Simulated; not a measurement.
**One atom changed in wurtzite SiC, supercell**

Aim: the local effect of Ge on a Si site, with both cells relaxed alike.

Program: an electronic-structure code. Level of theory: Kohn-Sham DFT, PBE, PAW set soft_1, plane waves. Results are calculated unless marked as measured.

## (1) The structure

The cell holds 128 atoms: 64 Si and 64 C. Its edges and angles: a = 12.304 Å, b = 12.304 Å, c = 10.096 Å, α = 90.0°, β = 90.0°, γ = 120.0°. Wurtzite SiC (a = 3.076 A, c = 5.048 A), 4 x 4 x 2 conventional cells; every coordinate displaced by a Gaussian of 0.08 A.

## (2) Script and output

ASE makes the structure inside the script; the seeds are typed, so the same atoms come back each time. The cell is 10.0 Å or more across in its periodic directions, and the Γ point alone is taken as a first sampling. A smearing of 0.025 eV is typed, for levels that come near the Fermi level; it changes nothing where a wide gap is open. The PAW files are read from a folder beside the script (unnamed code's set soft_1), and the density starts from superposed atoms. Relaxations have a force tolerance of 0.05 eV/Å and at most 120 steps, at fixed cell. The atoms of both cells are relaxed, so that the comparison isn't against displaced atoms; any strain of the cell stays.

local_change.py

```python
import time
from pathlib import Path
import numpy as np
from ase.build import bulk
from ase.geometry import find_mic
import dft as az

u = bulk('SiC', 'wurtzite', a=3.076, c=5.048, u=0.375)
atoms = u.repeat([4, 4, 2])
atoms.rattle(0.08, seed=1113)
atoms.wrap()
print(atoms.get_chemical_formula(), "-", len(atoms), "atoms; cell", atoms.cell.cellpar().round(3))

def setup(atoms):
    return (
        az.Crystal.from_ase(atoms)
        .calculation()
        .functional("pbe")
        .pseudopotentials("paw", paw={"folder": "./paw"}, xc_functional="pbe")
        .basis(420)
        .kpoints(1, 1, 1)
        .occupations("gaussian", width=0.025)
    )

def relaxed(atoms):
    steps = []
    calc = setup(atoms).relax(force_tolerance=0.05, max_steps=120).forces()
    keep = lambda event: steps.append(event["data"]) if event["event"] == "relax_step" and event["data"].get("accepted", True) else None
    try:
        az.Session.from_yaml(calc.to_yaml()).plan(threads=4).execute(on_event=keep)
    except az.NonConvergedError as error:
        print("relaxation stopped at the step limit:", str(error).split(". ")[0])
    final = atoms.copy()
    final.set_cell(steps[-1].get("cell_ang", atoms.cell))
    final.positions = steps[-1]["positions_ang"]
    print(f"{len(steps)} steps, energy change {steps[-1]['lagrangian_ev'] - steps[0]['lagrangian_ev']:+.3f} eV, largest force component {steps[-1]['allowed_force_max_ev_ang']:.3f} eV/A", flush=True)
    return final

def gap_of(report):
    e = np.concatenate(report["eigenvalues_ev"]); f = np.concatenate(report["occupations"])
    f = f / f.max()  # a half-filled level counts on both sides, so the gap is then zero
    return e[f > 0.3].max(), e[f < 0.7].min()

site = 26
where = atoms.positions[site].copy()
changed = atoms.copy()
changed[site].symbol = "Ge"
valence = {'C': 4, 'Si': 4, 'Ge': 14}
results = {}
for name, cell in (("as built", atoms), ("Ge on site 26", changed)):
    start = time.time()
    final = relaxed(cell)
    final.set_constraint()
    out = setup(final).forces().band_table().populations(orbitals="intrinsic").run(threads=4)
    r = out.report
    rows = np.genfromtxt(Path(out.write_results(name.replace(" ", "_"))) / "populations.tsv", dtype=str, comments="#")
    q = np.array([valence[x] for x in final.symbols]) - np.bincount(rows[:, 0].astype(int), weights=rows[:, 4:].astype(float).sum(1))
    homo, lumo = gap_of(r)
    results[name] = r["free_energy_ev"]
    print(f"\n{name}: F = {r['free_energy_ev']:.4f} eV, gap {max(lumo - homo, 0):.3f} eV, moment {r['magnetization_mub']:.2f} muB, largest force {np.linalg.norm(r['forces_ev_ang'], axis=1).max():.3f} eV/A, {time.time() - start:.0f} s")
    centre = final.positions[site] if len(final) == len(atoms) else where
    where = centre
    d = np.linalg.norm(find_mic(final.positions - centre, final.cell)[0], axis=1)
    moved = np.linalg.norm(find_mic(final.positions - cell.positions, final.cell)[0], axis=1)
    print("  nearest the site: atom, distance (A), charge (e), move in the relaxation (A)")
    for a in np.argsort(d)[:9]:
        print(f"  {final.symbols[a]:2s}{a:4d} {d[a]:7.3f} {q[a]:+7.3f} {moved[a]:7.3f}")
    levels = np.sort(np.concatenate(r["eigenvalues_ev"])) - r["fermi_energy_ev"]
    middle = np.searchsorted(levels, 0)
    print("  levels about E_F (eV):", levels[max(middle - 6, 0) : middle + 6].round(2).tolist())
first, second = results.values()
print(f"\nF(changed) - F(as built) = {second - first:.3f} eV (no chemical potentials taken off)")
```

Started as:

```sh
$ python local_change.py
```

What it wrote:

```text
C64Si64 - 128 atoms; cell [ 12.304  12.304  10.096  90.     90.    120.   ]
4 steps, energy change -32.685 eV, largest force component 0.001 eV/A
DeckWarning: the atoms were moved onto the symmetric positions of the space group found under crystal.symmetry.tolerance 1.0e-5 (fractional; no operation is sought that the atoms, as they stand in a round, miss by more than twice it, and no atom is moved by as much as it) [...]
DeckWarning: at least one further symmetry operation maps every atom of the structure, as the run holds it, onto an atom to within 2.00e-5 (fractional), and is not used: no operation is sought that the atoms, as the run holds them, miss by more than 2.00e-5 [...]
DeckWarning: 74 further operations each map every atom onto an atom to within the bar at which the run's group was sought, crystal.symmetry.tolerance = 1.0e-5 (fractional) or twice it, and were not used [...]

as built: F = -56773.8655 eV, gap 2.763 eV, moment 0.00 muB, largest force 0.001 eV/A, 62 s
  nearest the site: atom, distance (A), charge (e), move in the relaxation (A)
  Si  26   0.000  +1.008   0.046
  C   27   1.882  -1.008   0.124
  C    3   1.882  -1.008   0.074
  C   35   1.882  -1.008   0.065
  C   25   1.901  -1.008   0.152
  Si 122   3.076  +1.008   0.152
  Si 114   3.076  +1.008   0.268
  Si  18   3.076  +1.008   0.142
  Si   2   3.076  +1.008   0.104
  levels about E_F (eV): [-1.99, -1.99, -1.99, -1.46, -1.38, -1.38, 1.38, 1.38, 1.38, 1.78, 1.78, 1.78]
4 steps, energy change -32.712 eV, largest force component 0.014 eV/A

Ge on site 26: F = -60431.5873 eV, gap 2.727 eV, moment 0.00 muB, largest force 0.016 eV/A, 64 s
  nearest the site: atom, distance (A), charge (e), move in the relaxation (A)
  Ge  26   0.000  +0.811   0.055
  C    3   1.954  -0.962   0.006
  C   35   1.954  -0.963   0.117
  C   27   1.954  -0.962   0.152
  C   25   1.969  -0.963   0.074
  Si  58   3.090  +1.011   0.115
  Si   2   3.090  +1.011   0.095
  Si 114   3.090  +1.011   0.269
  Si  34   3.090  +1.011   0.119
  levels about E_F (eV): [-1.98, -1.95, -1.95, -1.45, -1.36, -1.36, 1.36, 1.41, 1.41, 1.78, 1.78, 1.78]

F(changed) - F(as built) = -3657.722 eV (no chemical potentials taken off)
```

Run time: 2.1 min. Hardware: 4 threads of Arm Neoverse V2, shared host; peak memory 2 GiB.

## (3) Results

```
distance to the 4 nearest C                    : 1.887 → 1.957 Å on average
energy difference, no chemical potentials      : -3657.7 eV
charge on the site (intrinsic atomic orbitals) : +1.01 e (Si) → +0.81 e (Ge)
gap on the mesh                                : 2.76 → 2.73 eV
```

In words: With Ge in place of Si the distance from the site to its first shell goes from 1.887 to 1.957 Å for the 4 C. The charges come from a minimal basis that differs from element to element, so they are compared loosely. The distance between filled and empty levels goes from 2.76 to 2.73 eV. The levels of the two cells aren't aligned or projected, so a change can't be laid to the new atom's own level or to a shifted band edge. Only the neutral cell was run, with its images one cell apart, and the energy difference becomes a formation energy only with chemical potentials. Unless the band edges fold onto the sampled k-points, the gap at this level is narrower than the printed one, by up to an eV in wide bands, and a small gap may close. Local and semilocal functionals put gaps too low. The k-sampling is coarse for a crystal this narrow and wasn't tested: gaps can be off by tenths of an eV or more and small forces by their own size; differences on the same mesh are the more reliable part, a hybrid's apart. Spin–orbit coupling is left out, and it can shift gaps where Ge states form a band edge. Notices that the program raised in these runs, those on memory apart: near symmetry operation missed by atoms, structure snapped to symmetry and symmetry narrowed to a group.

[Logs are printed without paths, hosts, clocks, repeated set-up lines and the standing remarks that a program may print on its own settings, such as how far it seeks lower states.]

[Hosts, paths, dates, database ids (printed as entryN), source tags and the programs' standing remarks are cut or masked in the printed files.]

[Scripts of this kind were picked in part by their result: those with far moves, changed bonds, near-zero gaps or large misses at database cells are mostly left out.]
